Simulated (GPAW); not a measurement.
Entries from a set of simulations; values are calculated unless marked as measured.

```json
{"subject": "Cr2CS2 MXene monolayer: simulated STM images", "lattice_ang": [[3.0553, -0.0, 0.0], [-1.5277, 2.646, 0.0], [0.0, 0.0, 23.1532]], "atoms": [["S", 0.3333, 0.6667, 0.3887], ["Cr", 0.6667, 0.3333, 0.4548], ["C", 0.0, 1.0, 0.5], ["Cr", 0.3333, 0.6667, 0.5452], ["S", 0.6667, 0.3333, 0.6113]], "method": "GPAW, PAW setups; slab in vacuum (and 1 further level or step)", "program": "GPAW 26.7.0", "settings_of_one_run": "mode pw, cutoff 500 eV, PBE, k mesh (12, 12), fermi-dirac smearing, smearing width 0.05 eV, nbands 160, dipole on, probe 6.8 Å, height 3.5 Å, vac 9 Å, STM (-1, 1) V, collinear spin, starting moments 0 2 0 2 0 μB", "cost": "3 runs, 28 min in all on 1 thread of Intel Xeon Platinum 8488C (Sapphire Rapids), shared host (the runs of this entry)", "notes": "One magnetic start was tried; another order may lie lower. The layer’s cell and atoms come from the relaxation; spin-orbit coupling and temperature are left out.", "results": {"work_function_upper_and_lower_face": "5.461 and 5.447 eV", "dipole_along_the_normal": "-3.4e-4 e Å, near the numerical noise", "corrugation_at_minus_1_v": "0.155 Å", "corrugation_at_1_v": "0.0301 Å"}}
```

[Logs are printed without paths, hosts, clocks, repeated set-up lines and the standing remarks that a program may print on its own settings, such as how far it seeks lower states.]

[Hosts, paths, dates, database ids (printed as entryN), source tags and the programs' standing remarks are cut or masked in the printed files.]
